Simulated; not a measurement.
# Simulated STM of Cu(111)-(2x2)-Te, top site, part 2 of 4

Aim: Tersoff-Hamann images and vacuum spectra of Cu(111)-(2x2)-Te, top site.

Plane-wave DFT, PBEsol, built-in PAW (the session's first sound run).

So far, work function, upper face (eV): step 2 (relaxing the slab) 4.89.

**3. Images and spectra**

This step: plane-wave DFT, PBEsol, built-in PAW; Tersoff-Hamann images.

In the Tersoff-Hamann model the current follows the density of the states between the Fermi level and the bias, at the tip's place. That density is a faint tail, so the mesh is dense, empty bands are added and converged tightly, and narrow windows give the spectrum.

Contents of input.yaml:

```yaml
crystal:
  lattice:
    - [5.1053109602, 0.0, 0.0]
    - [2.5526554801, 4.4213289857, 0.0]
    - [0.0, 0.0, 26.0061739527]
  atoms:
    - { symbol: Cu, position: [0.0, 0.0, 0.3268454643] }
    - { symbol: Cu, position: [0.0, 0.5, 0.3268454643] }
    - { symbol: Cu, position: [0.5, 0.0, 0.3268454643] }
    - { symbol: Cu, position: [0.5, 0.5, 0.3268454643] }
    - { symbol: Cu, position: [0.1666666667, 0.1666666667, 0.4069892977] }
    - { symbol: Cu, position: [0.1666666667, 0.6666666667, 0.4069892977] }
    - { symbol: Cu, position: [0.6666666667, 0.1666666667, 0.4069892977] }
    - { symbol: Cu, position: [0.6666666667, 0.6666666667, 0.4069892977] }
    - { symbol: Cu, position: [0.3333333333, 0.3333333333, 0.4872848241] }
    - { symbol: Cu, position: [0.3419338251, 0.8290330874, 0.4840995919] }
    - { symbol: Cu, position: [0.8290330874, 0.3419338251, 0.4840995919] }
    - { symbol: Cu, position: [0.8290330874, 0.8290330874, 0.4840995919] }
    - { symbol: Cu, position: [0.0, 0.0, 0.554343208] }
    - { symbol: Cu, position: [-0.0016506404, 0.5008253202, 0.5670548095] }
    - { symbol: Cu, position: [0.5008253202, -0.0016506404, 0.5670548095] }
    - { symbol: Cu, position: [0.5008253202, 0.5008253202, 0.5670548095] }
    - { symbol: Te, position: [0.0, 0.0, 0.6443018796] }
kpoints:
  mp_grid: { grid: [12, 12, 1] }
hamiltonian:
  xc: pbesol
scf:
  occupations: { method: fermi_dirac, width: 0.05 }
  convergence: { dr2_threshold: 1.0e-09 }
  n_extra_bands: 33
efield:
  axis: 3
  dipole_correction: true
  ramp_position: 0.97
  ramp_width: 0.06
output:
  band_densities:
    - { e_range: [-0.3, 0] }
    - { e_range: [-1.0, 0] }
    - { e_range: [-2.0, 0] }
    - { e_range: [0, 0.3] }
    - { e_range: [0, 1.0] }
    - { e_range: [0, 2.0] }
    - { e_range: [-2.0, -1.8] }
    - { e_range: [-1.8, -1.6] }
    - { e_range: [-1.6, -1.4] }
    - { e_range: [-1.4, -1.2] }
    - { e_range: [-1.2, -1.0] }
    - { e_range: [-1.0, -0.8] }
    - { e_range: [-0.8, -0.6] }
    - { e_range: [-0.6, -0.4] }
    - { e_range: [-0.4, -0.2] }
    - { e_range: [-0.2, 0.0] }
    - { e_range: [0.0, 0.2] }
    - { e_range: [0.2, 0.4] }
    - { e_range: [0.4, 0.6] }
    - { e_range: [0.6, 0.8] }
    - { e_range: [0.8, 1.0] }
    - { e_range: [1.0, 1.2] }
    - { e_range: [1.2, 1.4] }
    - { e_range: [1.4, 1.6] }
    - { e_range: [1.6, 1.8] }
    - { e_range: [1.8, 2.0] }
  band_residual_tolerance: 0.0001
  dos: { projected: true, e_range: [-5, 4] }
  write_potential: true
  write_density: true
  volumetric_format: npy
```

The run is started by

```bash
$ dft run input.yaml --threads 4 --pin off --max-ram 12288MiB --backend cpu --events-out ev --progress --plain --runs-dir out
```

Numbers of over 12 decimals in the logs are rounded to 6 here.

Log:

```text
[...]
Crystal: 17 atoms, lattice volume = 587.018 Å³
Basis set: ecut = 420 eV, 11553 PW (Γ)
Bands: 193, of which v1, the nominal top of the filled ones, is band 160 counted from 1 (159 counted from 0)
Symmetry: 6 space group operations
[...]
k-points: 19 of 144 (time reversal used)
[...]
SCF iter   1: F=—  HF=-112317.820015 eV  |F-HF|=—  |Δ(HF+E_count)|=         —  Δρ=1.11e-2  dr2=4.26e-1  ethr=1.77e-3  p=-0.010 e·Å  D=-2.98e-3 V/Å  ΔV_dip=0.08 eV  dr2_dipole=1.16e-4  V_vac-E_F(+/−)=4.93/4.86 eV  ⟨swp⟩=6.9  Hψ=14935  notcnv=0  defer=323
[...]
SCF iter  14: F=-112317.741109 eV  HF=-112317.741109 eV  |F-HF|=1.27e-9  |Δ(HF+E_count)|=   2.24e-9  Δρ=4.36e-7  dr2=8.39e-10  ethr=1.00e-12  p=0.005 e·Å  D=1.42e-3 V/Å  ΔV_dip=-0.04 eV  dr2_dipole=1.34e-11  V_vac-E_F(+/−)=4.87/4.91 eV  ⟨swp⟩=20.7  Hψ=18142  notcnv=0
SCF 1 converged in 14 iterations: F = -112317.741109 eV  dr2 = 8.39e-10
[...]
SCF converged after 14 iterations
Free energy (F): -112317.741109 eV
[...]
Internal energy: -112317.681906 eV  (E = F + TS)
E sigma→0 (E₀):  -112317.711508 eV
Entropy (-TS):   -0.059203 eV (-3.483 meV/atom)
Fermi energy:    2.791538 eV
Dipole field:    D = 0.001425 V/Å  (p = 0.004624 e·Å, saw-weighted, corrected)
Work function:   Φ+ = 4.8709 eV   Φ− = 4.9080 eV
[...]
--- Band table (eV; the first three rows and the last of 19) ---
  k-point 0: bands = [... 156 lower, 2.2174, 2.5299, 2.7975, 2.7975, 3.5266, 3.7359, 3.7359, 3.9741, ... 29 higher]
  k-point 1: bands = [... 156 lower, 2.2558, 2.4532, 2.6362, 2.7799, 3.1343, 3.4708, 3.6368, 3.9916, ... 29 higher]
  k-point 2: bands = [... 156 lower, 1.8800, 2.3996, 2.6285, 2.7434, 2.7743, 3.2565, 3.5388, 3.8687, ... 29 higher]
  k-point 18: bands = [... 156 lower, 1.6357, 1.6684, 1.6852, 2.6923, 2.7035, 3.2186, 4.6907, 4.7049, ... 29 higher]
--- Band densities, each state counted as filled ---
  window                                       electrons  max residual (eV)  cut levels
  e_range: [-0.3, 0]                            2.277778             3.3e-6           0
  e_range: [-1, 0]                              7.208333             3.3e-6           0
  e_range: [-2, 0]                             51.986111             3.3e-6           0
  e_range: [0, 0.3]                             1.111111             2.5e-5           0
  e_range: [0, 1]                               5.097222             4.5e-5           0
  e_range: [0, 2]                               9.972222             4.5e-5           0
  e_range: [-2, -1.8]                          12.736111             1.0e-6           0
  e_range: [-1.8, -1.6]                        14.472222             1.2e-6           0
  e_range: [-1.6, -1.4]                        12.861111             1.1e-6           0
  e_range: [-1.4, -1.2]                         2.513889             1.6e-6           0
  e_range: [-1.2, -1]                           2.194444             1.2e-6           0
  e_range: [-1, -0.8]                           1.666667             9.6e-7           0
  e_range: [-0.8, -0.6]                         1.541667             1.1e-6           0
  e_range: [-0.6, -0.4]                         1.472222             9.6e-7           0
  e_range: [-0.4, -0.2]                         0.638889             8.7e-7           0
  e_range: [-0.2, 0]                            1.888889             3.3e-6           0
  e_range: [0, 0.2]                             0.861111             1.9e-5           0
  e_range: [0.2, 0.4]                           0.750000             2.9e-5           0
  e_range: [0.4, 0.6]                           1.486111             2.2e-5           0
  e_range: [0.6, 0.8]                           1.138889             1.1e-5           0
  e_range: [0.8, 1]                             0.861111             4.5e-5           0
  e_range: [1, 1.2]                             0.597222             1.9e-5           0
  e_range: [1.2, 1.4]                           1.222222             3.6e-5           0
  e_range: [1.4, 1.6]                           1.333333             2.7e-5           0
  e_range: [1.6, 1.8]                           0.833333             3.9e-5           0
  e_range: [1.8, 2]                             0.888889             2.7e-5           0
```

Elapsed: 2.8 min, on 4 threads of Arm Neoverse V1, shared host; peak memory 3.7 GiB; 11 min of CPU time.

In the SCF lines HF is the Harris–Foulkes energy and dr2 the Hartree energy of the density residual, in eV; the loop may stop once dr2 is under the threshold and the program's other checks hold. Hψ counts applications of the Hamiltonian.

This step gave:

| Quantity | Value |
| --- | --- |
| energy at zero smearing | -112317.7115 eV |
| work function, upper face | 4.871 eV |
| work function, lower face | 4.908 eV |
| dipole along the normal | 0.004624 e·Å |
| decay constant at -0.3 V | 1.263 Å⁻¹ |
| decay constant at -1 V | 1.305 Å⁻¹ |
| decay constant at -2 V | 1.324 Å⁻¹ |
| decay constant at +0.3 V | 1.233 Å⁻¹ |
| decay constant at +1 V | 1.193 Å⁻¹ |
| decay constant at +2 V | 1.026 Å⁻¹ |
| step between the vacuum levels | -0.03708 eV |

Tip height over the top atom over a1 and a2. Constant current at the density 7.378e-04 e/Å^3, sample bias +2 V.

Ten even steps from '0' (1.88 Å) to '9' (2.87 Å):
```
999987653223567899
999987654222456789
999987754211245778
888887654210124567
777777654210012456
666766654210001245
455555543210000123
334444433221111122
222233222222222222
322111112233444443
432110011234555555
654210001245666766
765431001345677777
876543111345678888
987754211245778999
998765422245678999
999876532235678999
999987643234678999
```
Columns: a1 from 0 to 0.944; rows upwards: a2 from 0 to 0.944.

Tip height over the top atom over a1 and a2. Constant current at the density 9.802e-05 e/Å^3, sample bias -0.3 V.

Values in Å, 12 rows by 16 columns, each cell a mean:
```
2.88 2.88 2.85 2.80 2.71 2.58 2.41 2.21 2.01 2.01 2.19 2.39 2.56 2.70 2.79 2.85
2.82 2.84 2.83 2.79 2.72 2.61 2.46 2.27 2.04 1.91 2.00 2.20 2.41 2.57 2.69 2.77
2.68 2.73 2.74 2.72 2.66 2.58 2.46 2.29 2.05 1.83 1.75 1.89 2.12 2.32 2.48 2.60
2.51 2.58 2.61 2.60 2.57 2.50 2.40 2.26 2.04 1.82 1.65 1.66 1.84 2.06 2.25 2.40
2.22 2.31 2.36 2.38 2.37 2.33 2.26 2.15 2.01 1.88 1.77 1.73 1.76 1.85 1.97 2.10
2.03 2.07 2.11 2.13 2.14 2.12 2.09 2.04 2.00 1.98 1.99 2.00 2.00 2.00 2.00 2.01
2.14 2.04 1.94 1.85 1.80 1.79 1.82 1.91 2.03 2.14 2.23 2.29 2.32 2.33 2.30 2.24
2.39 2.27 2.11 1.92 1.73 1.61 1.66 1.84 2.07 2.24 2.36 2.45 2.51 2.53 2.52 2.47
2.63 2.54 2.42 2.24 2.02 1.79 1.69 1.83 2.10 2.30 2.46 2.57 2.65 2.70 2.71 2.69
2.77 2.70 2.61 2.47 2.28 2.06 1.87 1.87 2.09 2.31 2.48 2.62 2.71 2.77 2.80 2.80
2.87 2.83 2.76 2.66 2.51 2.33 2.12 1.97 2.04 2.25 2.45 2.60 2.72 2.81 2.86 2.88
2.90 2.88 2.83 2.75 2.63 2.48 2.28 2.08 2.01 2.16 2.36 2.54 2.68 2.78 2.85 2.89
```
Columns: a1 from 0 to 0.944; rows upwards: a2 from 0 to 0.944.

Tip height over the top atom over a1 and a2. Constant current at the density 5.700e-04 e/Å^3, sample bias -2 V.

Values in Å, 12 rows by 16 columns, each cell a mean:
```
2.86 2.86 2.83 2.77 2.69 2.57 2.42 2.24 2.08 2.08 2.22 2.40 2.55 2.68 2.77 2.83
2.80 2.82 2.81 2.77 2.70 2.59 2.46 2.29 2.10 2.00 2.07 2.24 2.41 2.56 2.67 2.75
2.67 2.71 2.72 2.70 2.65 2.57 2.46 2.31 2.11 1.94 1.89 1.99 2.17 2.34 2.48 2.59
2.51 2.57 2.59 2.59 2.56 2.50 2.40 2.28 2.10 1.94 1.83 1.84 1.96 2.12 2.28 2.40
2.25 2.32 2.37 2.39 2.38 2.34 2.28 2.19 2.08 1.98 1.91 1.88 1.90 1.96 2.05 2.15
2.10 2.13 2.16 2.18 2.18 2.17 2.14 2.10 2.07 2.06 2.06 2.07 2.07 2.07 2.07 2.08
2.18 2.10 2.03 1.97 1.93 1.93 1.95 2.00 2.09 2.18 2.25 2.31 2.34 2.34 2.31 2.26
2.39 2.29 2.16 2.02 1.89 1.82 1.85 1.96 2.13 2.26 2.37 2.45 2.50 2.52 2.51 2.47
2.62 2.54 2.42 2.27 2.09 1.93 1.87 1.95 2.15 2.32 2.46 2.56 2.64 2.68 2.69 2.67
2.75 2.69 2.59 2.47 2.30 2.12 1.98 1.98 2.14 2.32 2.48 2.60 2.69 2.75 2.78 2.78
2.84 2.81 2.74 2.64 2.51 2.34 2.17 2.05 2.11 2.27 2.45 2.59 2.70 2.78 2.83 2.85
2.87 2.85 2.80 2.73 2.62 2.47 2.30 2.14 2.08 2.20 2.37 2.53 2.66 2.76 2.83 2.87
```
Columns: a1 from 0 to 0.944; rows upwards: a2 from 0 to 0.944.

Tip height over the top atom over a1 and a2. Constant current at the density 1.062e-05 e/Å^3, sample bias -2 V.

Ten even steps from '0' (3.73 Å) to '9' (4.25 Å):
```
999887542112457889
999887643212346788
888887643211234678
788877643210123467
677776543200002345
556665543210001234
344444432210000122
223333322111101111
112222221112222221
211111111122333332
322100001223444444
543210001234556665
654321001234567777
776432101234677888
887643211234678888
988764321234678899
998875421124578899
999876532123567899
```
Columns: a1 from 0 to 0.944; rows upwards: a2 from 0 to 0.944.

Density over a1 and a2. Constant height 4 Å over the top atom, sample bias +0.3 V.

Ten even steps from '0' (1.44 × 1e-6 e/Å³) to '9' (5.40 × 1e-6 e/Å³):
```
999764321001234679
898765321000123567
777765321000012356
566654321000001234
445544321000000123
233333221000000012
122222211000000001
111111111000000000
000000000000000000
100000000011111111
110000000011222222
221000000012233333
432100000012344554
543210000012345666
765321000012356777
876532100012356789
997643210012346799
998754211011245789
```
Columns: a1 from 0 to 0.944; rows upwards: a2 from 0 to 0.944.

The local density of states 4 A over the top atom by energy, zero at the Fermi level; values in e/(Å³ eV):

| energy (eV) | mean over the cell | over Te (atom 17) |
| --- | --- | --- |
| -1.90 | 1.1e-6 | 2.2e-6 |
| -1.70 | 1.3e-6 | 3.1e-6 |
| -1.50 | 2.3e-6 | 4.9e-6 |
| -1.30 | 4.8e-6 | 1.2e-5 |
| -1.10 | 8.4e-6 | 1.5e-5 |
| -0.90 | 6.2e-6 | 1.2e-5 |
| -0.70 | 7.4e-6 | 2.0e-5 |
| -0.50 | 8.1e-6 | 1.3e-5 |
| -0.30 | 4.1e-6 | 6.3e-6 |
| -0.10 | 9.3e-6 | 2.1e-5 |
| 0.10 | 1.1e-5 | 2.2e-5 |
| 0.30 | 5.1e-6 | 9.7e-6 |
| 0.50 | 9.9e-6 | 2.0e-5 |
| 0.70 | 6.1e-6 | 9.1e-6 |
| 0.90 | 8.1e-6 | 1.4e-5 |
| 1.10 | 1.8e-5 | 3.3e-5 |
| 1.30 | 2.6e-5 | 4.4e-5 |
| 1.50 | 1.6e-5 | 2.3e-5 |
| 1.70 | 2.7e-5 | 3.3e-5 |
| 1.90 | 3.9e-5 | 5.8e-5 |

States from 0 to 1 eV. The planar mean of the window's density by height over the top atom:

| height over the top atom (Å) | planar mean of the window's density (e/Å³) |
| --- | --- |
| 1.50 | 0.00280 |
| 1.75 | 0.00161 |
| 2.00 | 9.1e-4 |
| 2.25 | 5.1e-4 |
| 2.50 | 2.8e-4 |
| 2.75 | 1.6e-4 |
| 3.00 | 8.7e-5 |
| 3.25 | 4.8e-5 |
| 3.50 | 2.7e-5 |
| 3.75 | 1.5e-5 |
| 4.00 | 8.0e-6 |
| 4.25 | 4.4e-6 |
| 4.50 | 2.4e-6 |
| 4.75 | 1.3e-6 |
| 5.00 | 7.4e-7 |
| 5.25 | 4.1e-7 |
| 5.50 | 2.2e-7 |
| 5.75 | 1.2e-7 |
| 6.00 | 6.9e-8 |
| 6.25 | 3.8e-8 |
| 6.50 | 2.1e-8 |
| 6.75 | 1.2e-8 |
| 7.00 | 6.5e-9 |
| 7.25 | 3.6e-9 |

Projected DOS per atom over height of the atomic layer and energy from the Fermi level. Layers: Cu4 Cu4 Cu4 Cu4 Te from below.

Ten even steps from '0' (0.04 states/eV) to '9' (4.94 states/eV), each cell a mean:
```
00000
00000
00000
00000
00000
00000
00000
00000
00001
00001
00002
00003
10013
87761
96681
65561
97781
45541
34431
24441
13320
02210
```
Columns: height of the atomic layer (Å) from 8.5 to 16.8; rows upwards: energy from the Fermi level (eV) from -4.97 to 3.92.

Band density in the ca plane at fractional y = 0.000, with atoms of Cu and Te within 0.2 Å of it.

Ten steps, logarithmic in the rise over the least value, from '0' (0.00 Å⁻³) to '9' (0.33 Å⁻³), each cell a mean:
```
35751111122222223587313323232100000000000000
23321112222222222244113333332100000000000000
22221122222222221111002344432100000000000000
22222222222223221111101223221000000000000000
22222222222222221223210111110000000000000000
24641122222222222246520000000000000000000000
37862122222222222268730000000000000000000000
36751122222222222257620000000000000000000000
23421222222222221234310011100000000000000000
22222222222223221112100122211000000000000000
22222222322222221111001233321100000000000000
22221122222222221132112344432100000000000000
24531112222222222476213333332100000000000000
36862111122222223799413323232100000000000000
```
Columns run along c (16.0 Å, from fractional 0.30 to 0.91 of the cell), rows up along a (5.1 Å). Atoms in or near the plane, at fractional coordinates: Cu at (0.33, 0.00), Cu at (0.33, 0.50), Cu at (0.55, 0.00), Cu at (0.57, 0.50), Te at (0.64, 0.00).

Band density in the ca plane at fractional y = 0.000, with atoms of Cu and Te within 0.2 Å of it.

Ten steps, logarithmic in the rise over the least value, from '0' (0.0 Å⁻³) to '9' (1.1 Å⁻³), each cell a mean:
```
36751111111111223687413333333210000000000000
23321111111112222343213444443100000000000000
22211112211122211111112445432100000000000000
22211112211122211111001333321000000000000000
22221112211112211222211122211000000000000000
24531111111111111256520111100000000000000000
37862111111111111279831000000000000000000000
36751111111111111268731000000000000000000000
23321111111112111234310111110000000000000000
22211112211122211111101233221000000000000000
22211112211122211111012344432100000000000000
22221111211122221222113444442100000000000000
24531111111111222466313433343100000000000000
37862111111112223799513333333210000000000000
```
Columns run along c (16.0 Å, from fractional 0.30 to 0.91 of the cell), rows up along a (5.1 Å). Atoms in or near the plane, at fractional coordinates: Cu at (0.33, 0.00), Cu at (0.33, 0.50), Cu at (0.55, 0.00), Cu at (0.57, 0.50), Te at (0.64, 0.00).

Band density in the ca plane at fractional y = 0.000, with atoms of Cu and Te within 0.2 Å of it.

Ten steps, logarithmic in the rise over the least value, from '0' (0.00 × 1e0 Å⁻³) to '9' (9.77 × 1e0 Å⁻³), each cell a mean:
```
37862000000000001476201111111000000000000000
23431001100001000232101111111000000000000000
01110012210012100000000112110000000000000000
00000012210012210000000111100000000000000000
12210001110011100022210000000000000000000000
35652000000000000256631000000000000000000000
48973000000000000379841000000000000000000000
37862000000000000268731000000000000000000000
23431001100001100134310000000000000000000000
01110012210012100011100011000000000000000000
00000012210012110000000111110000000000000000
12210001110011100111001112110000000000000000
35652000000000001354201111111000000000000000
48973000000000001587301111111000000000000000
```
Columns run along c (16.0 Å, from fractional 0.30 to 0.91 of the cell), rows up along a (5.1 Å). Atoms in or near the plane, at fractional coordinates: Cu at (0.33, 0.00), Cu at (0.33, 0.50), Cu at (0.55, 0.00), Cu at (0.57, 0.50), Te at (0.64, 0.00).

By hand: a state at energy E under a flat barrier decays with κ = 0.512 √(barrier in eV) Å⁻¹. For the window at +0.3 V the mean barrier is 4.87 − (+0.15) = 4.72 eV, so κ = 1.11 Å⁻¹ for states at the zone centre; the fit gives 1.23 Å⁻¹. It is larger, as for states with momentum along the surface, which decay faster.

Over the biases and setpoints the corrugation runs from 0.39 to 1.3 Å.

[end of part 2 of 4]

[Logs are printed without paths, hosts, clocks, repeated set-up lines and the standing remarks that a program may print on its own settings, such as how far it seeks lower states.]

[Hosts, paths, dates, database ids (printed as entryN), source tags and the programs' standing remarks are cut or masked in the printed files.]
